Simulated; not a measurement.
# 1T-SnF2 monolayer in a perpendicular field, part 2 of 2

Wanted: the out-of-plane response of the 1T-SnF2 monolayer. A positive field points along +c.

Plane-wave DFT, PBE-D3(BJ), built-in PAW.

So far. Step 2 (Relaxation): The lattice constant a goes from 2.659 to 3.888 Å.

## Step 3: Single point, field 0, start network

A sawtooth potential applies the field, turning back in the middle of the vacuum. With the dipole correction the typed value is the field outside the slab. The induced dipole is small, so the SCF threshold is tight.

The cell differs from the one that the last finished run ended in (c 35.575 → 19.938 Å).

Input file input.yaml:

```yaml
crystal:
  lattice:
    - [3.8884710472, 0.0, 0.0]
    - [-1.9442355236, 3.3675147088, 0.0]
    - [0.0, 0.0, 19.9380818048]
  atoms:
    - { symbol: F, position: [0.6666666667, 0.3333333333, 0.4513974859] }
    - { symbol: Sn, position: [0.0, 0.0, 0.5] }
    - { symbol: F, position: [0.3333333333, 0.6666666667, 0.5486025141] }
kpoints:
  mp_grid: { grid: [18, 18, 1] }
  band_path:
    path: [[0, 0, 0], [0.5, 0, 0], [0.33333333, 0.33333333, 0], [0, 0, 0]]
    npoints: 16
hamiltonian:
  xc: pbe
  dispersion: d3bj
scf:
  occupations: { method: fermi_dirac, width: 0.02585 }
  convergence: { dr2_threshold: 1.0e-10 }
efield:
  axis: 3
  dipole_correction: true
  ramp_position: 0.97
  ramp_width: 0.06
  amplitude: 0
output:
  dos: { projected: true, e_range: [-6, 5] }
  write_potential: true
  write_density: true
  volumetric_format: npy
  elf: true
```

Run with:

```sh
$ dft run input.yaml --threads 2 --pin off --max-ram 3072MiB --backend cpu --events-out ev --progress --plain --runs-dir out
```

Numbers of over 12 decimals in the logs are rounded to 6 here.

Log:

```text
[...]
Crystal: 3 atoms, lattice volume = 261.079 Å³
Basis set: ecut = 420 eV, 5179 PW (Γ)
Bands: 18, of which v1, the nominal top of the filled ones, is band 14 counted from 1 (13 counted from 0)
Symmetry: 6 space group operations
k-points: 37 of 324 (time reversal used)
[...]
SCF iter   1: F=—  HF=-7641.868477 eV  |F-HF|=—  |Δ(HF+E_count)|=         —  Δρ=2.04e-3  dr2=9.24e-3  ethr=1.77e-3  p=0.000 e·Å  D=7.75e-14 V/Å  ΔV_dip=-0.00 eV  dr2_dipole=9.95e-11  V_vac-E_F(+/−)=4.93/4.93 eV  ⟨swp⟩=6.7  Hψ=3759  notcnv=0
efield: sawtooth ramp at fractional position 0.9700 (set: `efield.ramp_position`, or a place that a band, a saddle search or an elastic batch's reference lends), width 0.0600; the density the first Hamiltonian is built on has a dipole p = 0.000 e·Å; the dipole correction subtracts the counter field D = 7.75e-14 V/Å, which shifts the + side's vacuum level by -0.00 eV against the − side's; the planar-averaged density in the ramp window peaks in size at 3.6e-6 e/Å³
[...]
SCF iter   2: F=—  HF=-7641.867830 eV  |F-HF|=—  |Δ(HF+E_count)|=   6.47e-4  Δρ=1.58e-3  dr2=3.62e-3  ethr=3.30e-5  p=-0.000 e·Å  D=-5.87e-6 V/Å  ΔV_dip=0.00 eV  dr2_dipole=5.06e-10  V_vac-E_F(+/−)=4.90/4.90 eV  ⟨swp⟩=2.1  Hψ=1633  notcnv=0
[...]
SCF iter  10: F=-7641.867521 eV  HF=-7641.867521 eV  |F-HF|=1.82e-12  |Δ(HF+E_count)|=  1.55e-11  Δρ=7.62e-8  dr2=1.28e-11  ethr=1.00e-12  p=-0.000 e·Å  D=-2.87e-7 V/Å  ΔV_dip=0.00 eV  dr2_dipole=4.34e-13  V_vac-E_F(+/−)=4.91/4.91 eV  ⟨swp⟩=2.1  Hψ=1398  notcnv=0
SCF 1 converged in 10 iterations: F = -7641.867521 eV  dr2 = 1.28e-11
[...]
NSCF: frozen V_eff on 49 k-points
efield: sawtooth ramp at fractional position 0.9700 (kept from the solve that this one continues, or follows in the run), width 0.0600; the density the first Hamiltonian is built on has a dipole p = -0.000 e·Å; the dipole correction subtracts the counter field D = -2.87e-7 V/Å, which shifts the + side's vacuum level by +0.00 eV against the − side's; the planar-averaged density in the ramp window peaks in size at 4.7e-8 e/Å³
[...]
SCF converged after 10 iterations
Free energy (F): -7641.867521 eV
[...]
Internal energy: -7641.867521 eV  (E = F + TS)
E sigma→0 (E₀):  -7641.867521 eV
Fermi energy:    -2.628516 eV
Dipole field:    D = 0.000000 V/Å  (p = 0.000001 e·Å, saw-weighted, corrected)
Work function:   Φ+ = 4.9090 eV   Φ− = 4.9090 eV
Levels:          The Fermi level and band energies are counted from a zero that moves with the ramp; work functions are not
[...]
--- Band table (eV; the first three rows and the last of 37) ---
  k-point 0: bands = [... 10 lower, -7.3523, -7.3523, -6.8181, -5.9085, -1.4373, 1.8830, 2.3045, 2.5680]
  k-point 1: bands = [... 10 lower, -7.2778, -7.2673, -6.8009, -5.8428, -1.3925, 1.8885, 2.3443, 2.4461]
  k-point 2: bands = [... 10 lower, -7.2248, -7.1874, -6.7637, -5.6607, -1.2636, 1.8242, 2.3264, 2.4634]
  k-point 36: bands = [... 10 lower, -7.5377, -6.7170, -6.7170, -3.8514, 0.6086, 1.3797, 1.3797, 5.2434]
```

Wall time 34 s (2 threads of AMD EPYC (Zen 3), shared host); peak memory 0.55 GiB; 61 s of CPU time.

In the SCF lines HF is the Harris–Foulkes energy and dr2 the Hartree energy of the density residual, in eV; the loop may stop once dr2 is under the threshold and the program's other checks hold. Hψ counts applications of the Hamiltonian.

This step gave:

| Item | Value |
| --- | --- |
| dipole along the normal | 7.05e-7 e·Å |
| gap along the path | 2.414 eV |
| smallest direct gap along the path | 3.721 eV |
| ionisation energy, upper face | 6.132 eV |
| electron affinity, upper face | 3.718 eV |
| gap, the smaller of path and mesh | 2.414 eV |

Running mean over a fixed 2.5 Å (it still follows the layers) of the planar mean; the ramp of the sawtooth is left out. Table of electron's electrostatic potential energy less the Fermi level by z:

| z (Å) | electron's electrostatic potential energy less the Fermi level (eV) |
| --- | --- |
| 3.0 | 4.91 |
| 3.5 | 4.91 |
| 4.0 | 4.91 |
| 4.5 | 4.91 |
| 5.0 | 4.91 |
| 5.5 | 4.91 |
| 6.0 | 4.90 |
| 6.5 | 4.89 |
| 7.0 | 4.79 |
| 7.5 | 4.11 |
| 8.0 | 2.35 |
| 8.5 | 0.584 |
| 9.0 | -0.640 |
| 9.5 | -2.43 |
| 10.0 | -3.39 |
| 10.5 | -2.20 |
| 11.0 | -0.480 |
| 11.5 | 0.745 |
| 12.0 | 2.61 |
| 12.5 | 4.25 |
| 13.0 | 4.81 |
| 13.5 | 4.89 |
| 14.0 | 4.91 |
| 14.5 | 4.91 |
| 15.0 | 4.91 |
| 15.5 | 4.91 |
| 16.0 | 4.91 |
| 16.5 | 4.91 |
| 17.0 | 4.91 |

The density of states has structure finer than the step of the table below, so its rows give means over 0.2 eV, whole bins alone (the curve runs from -6 to 3.18 eV). Peaks (eV: height): -5.72: 24.5, -4.57: 11.4, -4.07: 47.2.

Density of states against energy, zero at the Fermi level of the run, which the smearing sets inside the gap; means over each step:

energy (eV), density of states (states/eV a cell) and a bar:
```
     -5.8        4.0 ##############
     -5.6        7.3 ##########################
     -5.4        4.3 ###############
     -5.2        2.6 #########
     -5.0        1.6 ######
     -4.8        2.2 ########
     -4.6        7.0 #########################
     -4.4        6.3 ######################
     -4.2        7.7 ###########################
     -4.0        8.5 ##############################
     -3.8        0.0 
     -3.6        0.0 
     -3.4        0.0 
     -3.2        0.3 #
     -3.0        0.4 #
     -2.8        0.5 ##
     -2.6        0.5 ##
     -2.4        0.6 ##
     -2.2        0.7 ###
     -2.0        0.9 ###
     -1.8        1.1 ####
     -1.6        1.8 ######
     -1.4        2.5 #########
     -1.2        0.6 ##
     -1.0        0.0 
     -0.8        0.0 
     -0.6        0.0 
     -0.4        0.0 
     -0.2        0.0 
      0.0        0.0 
      0.2        0.0 
      0.4        0.0 
      0.6        0.0 
      0.8        0.0 
      1.0        0.0 
      1.2        0.2 #
      1.4        0.6 ##
      1.6        0.6 ##
      1.8        0.7 ##
      2.0        0.9 ###
      2.2        1.8 ######
      2.4        2.1 #######
      2.6        1.2 ####
      2.8        0.9 ###
      3.0        0.7 ##
```

Projected DOS per atom over height of the atomic layer and energy from the Fermi level. Layers: F Sn F from below.

Values in states/eV, 22 rows by 3 columns, each cell a mean:
```
0.04 0.65 0.04
0.07 1.31 0.07
0.07 1.32 0.07
0.03 0.59 0.03
0.02 0.35 0.02
0.00 0.00 0.00
0.00 0.00 0.00
0.00 0.00 0.00
0.00 0.00 0.00
0.00 0.00 0.00
0.24 0.40 0.24
0.52 0.84 0.52
0.24 0.36 0.24
0.17 0.23 0.17
0.13 0.16 0.13
0.05 0.06 0.05
0.00 0.00 0.00
3.76 0.04 3.76
2.95 0.21 2.95
0.88 0.15 0.88
1.92 0.56 1.92
1.59 0.65 1.59
```
Columns: height of the atomic layer (Å) from 9 to 10.9; rows upwards: energy from the Fermi level (eV) from -5.96 to 3.13.

The electronic bands at the labelled points (eV, zero at the Fermi level of the run, which the smearing sets inside the gap):

| point | band 11 | band 12 | band 13 | band 14 | band 15 | band 16 | band 17 | band 18 |
| --- | --- | --- | --- | --- | --- | --- | --- | --- |
| Γ | -4.72 | -4.72 | -4.19 | -3.28 | 1.19 | 4.51 | 4.93 | 5.20 |
| halfway | -4.50 | -4.42 | -4.08 | -2.31 | 1.92 | 3.73 | 5.41 | 5.52 |
| M | -4.35 | -4.35 | -4.14 | -1.46 | 2.26 | 3.54 | 5.80 | 6.76 |
| halfway | -4.69 | -4.17 | -4.09 | -1.35 | 2.70 | 3.58 | 5.09 | 7.07 |
| K | -4.91 | -4.09 | -4.09 | -1.22 | 3.24 | 4.01 | 4.01 | 7.87 |
| halfway | -4.61 | -4.34 | -4.06 | -2.09 | 2.16 | 3.58 | 5.40 | 5.66 |
| Γ | -4.72 | -4.72 | -4.19 | -3.28 | 1.19 | 4.51 | 4.93 | 5.20 |

Electrostatic potential energy in the ca plane at fractional y = 0.000, with atoms of Sn within 0.2 Å of it. With pseudopotentials it is smooth inside the atoms' cores, unlike the true potential.

Values in eV, 6 rows by 16 columns, each cell a mean:
```
  2   2   2   2   2   2   1  -8  -6 -12   0   2   2   2   2   2
  2   2   2   2   2   2   2  -2 -11  -6   1   2   2   2   2   2
  2   2   2   2   2   2   2   1  -1   0   2   2   2   2   2   2
  2   2   2   2   2   2   2   1  -2   0   2   2   2   2   2   2
  2   2   2   2   2   2   2  -4 -14  -9   1   2   2   2   2   2
  2   2   2   2   2   2   1  -9  -2 -11  -1   2   2   2   2   2
```
Columns run along c (16.0 Å, from fractional 0.07 to 0.88 of the cell; values clipped at the 3rd and 97th percentile), rows up along a (3.9 Å). Atoms in or near the plane, at fractional coordinates: Sn at (0.50, 0.00).

ELF in the ca plane at fractional y = 0.000, with atoms of Sn within 0.2 Å of it. It is the smooth field of the valence electrons, not physical close to the nuclei.

Ten even steps from '0' (0.00) to '9' (0.42), each cell a mean:
```
00000000000000000027994005996200000000000000
00000000000000000002678668752000000000000000
00000000000000000001235665321000000000000000
00000000000000000012332222332100000000000000
00000000000000000135762113675210000000000000
00000000000000000124542112554210000000000000
00000000000000000011223443221000000000000000
00000000000000000001357887531000000000000000
00000000000000000015896237884100000000000000
00000000000000000038993004998200000000000000
```
Columns run along c (16.0 Å, from fractional 0.07 to 0.88 of the cell), rows up along a (3.9 Å). Atoms in or near the plane, at fractional coordinates: Sn at (0.50, 0.00).

Valence density in the ca plane at fractional y = 0.000, with atoms of Sn within 0.2 Å of it. It is the smooth field of the valence electrons, not physical close to the nuclei.

Ten steps, logarithmic in the rise over the least value, from '0' (0 e/Å³) to '9' (13 e/Å³), each cell a mean:
```
00000000000000000000147996310000000000000000
00000000000000000000124664210000000000000000
00000000000000000000012222100000000000000000
00000000000000000000111111110000000000000000
00000000000000000000111111110000000000000000
00000000000000000000111111110000000000000000
00000000000000000000011111100000000000000000
00000000000000000000123443100000000000000000
00000000000000000000136875310000000000000000
00000000000000000000147997410000000000000000
```
Columns run along c (16.0 Å, from fractional 0.07 to 0.88 of the cell), rows up along a (3.9 Å). Atoms in or near the plane, at fractional coordinates: Sn at (0.50, 0.00).

The gap is 2.41 eV, with the valence edge 6.13 eV and the conduction edge 3.72 eV under the upper vacuum level.

## Step 4: Atoms held, field 0.1 V/Å

Edit input.yaml of step 3 so:

```diff
@@ -23,7 +23,6 @@
   dipole_correction: true
-  ramp_position: 0.97
-  ramp_width: 0.06
-  amplitude: 0
+  ramp_position: 0.9248
+  ramp_width: 0.1505
+  amplitude: 0.1
 output:
-  dos: { projected: true, e_range: [-6, 5] }
   write_potential: true
@@ -31,2 +30 @@
   volumetric_format: npy
-  elf: true
```

Log:

```text
[...]
Crystal: 3 atoms, lattice volume = 261.079 Å³
Basis set: ecut = 420 eV, 5179 PW (Γ)
Bands: 18, of which v1, the nominal top of the filled ones, is band 14 counted from 1 (13 counted from 0)
Symmetry: 6 space group operations
k-points: 37 of 324 (time reversal used)
[...]
--- Band table (eV; the first three rows and the last of 37) ---
  k-point 0: bands = [... 10 lower, -7.3425, -7.3425, -6.8191, -5.9084, -1.4384, 1.7064, 2.3657, 2.5295]
  k-point 1: bands = [... 10 lower, -7.2767, -7.2661, -6.8018, -5.8428, -1.3937, 1.7302, 2.3094, 2.5570]
  k-point 2: bands = [... 10 lower, -7.2245, -7.1870, -6.7643, -5.6608, -1.2648, 1.7489, 2.1528, 2.6484]
  k-point 36: bands = [... 10 lower, -7.5381, -6.7301, -6.7045, -3.8518, 0.6079, 1.3787, 1.3795, 5.1405]
[key lines of the parts left out:]
SCF converged after 11 iterations
Free energy (F): -7641.868495 eV
Fermi energy:    -2.629305 eV
Dipole field:    D = 0.013499 V/Å  (p = 0.019477 e·Å, saw-weighted, corrected)
```

Run time: 35 s. Hardware: 2 threads; peak memory 0.54 GiB; 62 s of CPU time.

The dipole is 0.0195 e·Å, and the gap 2.413 eV.

## Step 5: Atoms held, field -0.1 V/Å

Edit input.yaml of step 4 so:

```diff
@@ -25,3 +25,3 @@
   ramp_width: 0.1505
-  amplitude: 0.1
+  amplitude: -0.1
 output:
```

Log:

```text
[...]
Crystal: 3 atoms, lattice volume = 261.079 Å³
Basis set: ecut = 420 eV, 5179 PW (Γ)
Bands: 18, of which v1, the nominal top of the filled ones, is band 14 counted from 1 (13 counted from 0)
Symmetry: 6 space group operations
k-points: 37 of 324 (time reversal used)
[...]
--- Band table (eV; the first three rows and the last of 37) ---
  k-point 0: bands = [... 10 lower, -7.3423, -7.3423, -6.8190, -5.9082, -1.4382, 1.7065, 2.3658, 2.5293]
  k-point 1: bands = [... 10 lower, -7.2765, -7.2660, -6.8017, -5.8426, -1.3935, 1.7303, 2.3094, 2.5571]
  k-point 2: bands = [... 10 lower, -7.2244, -7.1868, -6.7642, -5.6607, -1.2646, 1.7491, 2.1528, 2.6485]
  k-point 36: bands = [... 10 lower, -7.5379, -6.7299, -6.7043, -3.8517, 0.6081, 1.3789, 1.3797, 5.1407]
[key lines of the parts left out:]
SCF converged after 11 iterations
Free energy (F): -7641.868495 eV
Fermi energy:    -2.629132 eV
Dipole field:    D = -0.013499 V/Å  (p = -0.019477 e·Å, saw-weighted, corrected)
```

It took 37 s on 2 threads; peak memory 0.54 GiB; 61 s of CPU time.

The dipole is -0.0195 e·Å, and the gap 2.413 eV.

## Step 6: Response, atoms held

This step: plane-wave DFT, PBE-D3(BJ), built-in PAW; response to a field along the normal, atoms held.

The dipoles give the slope, and the difference of two potentials shows where the field is screened.

Numbers from this step:

| Property | Result |
| --- | --- |
| equivalent conductor thickness p/(ε₀AE) | 2.691 Å |
| distance between the outer atoms | 1.938 Å |

The dipole of the cell by applied field:

| applied field (V/Å) | dipole of the cell (e·Å) |
| --- | --- |
| -0.1000 | -0.0195 |
| 0.0000 | 7.0e-7 |
| 0.1000 | 0.0195 |

Local field over the applied field, running mean. From the potentials at -0.1 and 0.1 V/Å; running mean over 2.5 Å. The local field over applied field by z:

| z (Å) | local field over applied field |
| --- | --- |
| 4.5 | 1.000 |
| 5.0 | 0.999 |
| 5.5 | 0.998 |
| 6.0 | 0.994 |
| 6.5 | 0.980 |
| 7.0 | 0.941 |
| 7.5 | 0.858 |
| 8.0 | 0.723 |
| 8.5 | 0.548 |
| 9.0 | 0.379 |
| 9.5 | 0.242 |
| 10.0 | 0.195 |
| 10.5 | 0.254 |
| 11.0 | 0.399 |
| 11.5 | 0.570 |
| 12.0 | 0.742 |
| 12.5 | 0.871 |
| 13.0 | 0.949 |
| 13.5 | 0.982 |
| 14.0 | 0.995 |
| 14.5 | 0.998 |
| 15.0 | 1.000 |
| 15.5 | 1.000 |

The induced electron density oscillates, so the rows of the table below give means over windows of 0.5 Å about each position, cut where the curve ends. Its maxima inside the range that stand out by 2 % of the span (Å: e/Å³ per V/Å): 8.42: 0.00297, 9.01: 0.00384, 11.22: -0.00248. Its minima: 8.71: 0.00248, 10.93: -0.00384, 11.52: -0.00297.

Electrons, planar mean, per unit field. Induced electron density against z; means over each step:

z (Å), induced electron density (e/Å³ per V/Å) and a bar from the least value:
```
      4.5    0.00000 ###############
      5.0    0.00000 ###############
      5.5    0.00001 ###############
      6.0    0.00003 ###############
      6.5    0.00009 ###############
      7.0    0.00029 ################
      7.5    0.00083 ###################
      8.0    0.00196 ########################
      8.5    0.00279 ############################
      9.0    0.00319 ##############################
      9.5    0.00096 ###################
     10.0   -0.00001 ###############
     10.5   -0.00128 #########
     11.0   -0.00318 
     11.5   -0.00277 ##
     12.0   -0.00181 ######
     12.5   -0.00072 ############
     13.0   -0.00025 ##############
     13.5   -0.00008 ###############
     14.0   -0.00002 ###############
     14.5   -0.00001 ###############
     15.0    0.00000 ###############
     15.5    0.00000 ###############
```

The smaller of the gaps on the path and on the k-mesh, counted as 0 under 0.03 eV. The gap stays at 2.41 eV for applied field from -0.1 to 0.1 V/Å.

By hand: between -0.1 and 0.1 V/Å the dipole changes by 0.03895 e·Å, a slope of 0.1948 e·Å²/V. A perfect conductor of thickness t has p = ε₀AEt, so t = 180.95 × 0.1948 / 13.094 = 2.69 Å (e/ε₀ = 180.95 V·Å, A in Å²).

The induced dipole is that of a conductor 2.69 Å thick.

## Step 7: What came out

* gap without field: 2.41 eV
* ionisation energy, upper face: 6.13 eV
* electron affinity, upper face: 3.72 eV
* equivalent conductor thickness, atoms held: 2.69 Å

In words: The induced dipole equals that of a perfect conductor 2.69 Å thick, while the outer atoms lie 1.94 Å apart; an out-of-plane ε follows only once a thickness t is chosen, by 1 − 1/ε = 2.69 Å / t. The gap stays within 0.01 eV of 2.41 eV over the fields run, up to 0.1 V/Å in size. Semilocal functionals give gaps that are too small, and excitons are not included. Spin-orbit coupling is left out, which matters for the bands of elements this heavy.

[Logs are printed without paths, hosts, clocks, repeated set-up lines and the standing remarks that a program may print on its own settings, such as how far it seeks lower states.]

[Hosts, paths, dates, database ids (printed as entryN), source tags and the programs' standing remarks are cut or masked in the printed files.]

[Maps of the electrostatic potential energy from the program leave out the sawtooth potential of an applied field or a dipole correction, so their vacuum need not be flat; planar profiles and work functions include it.]
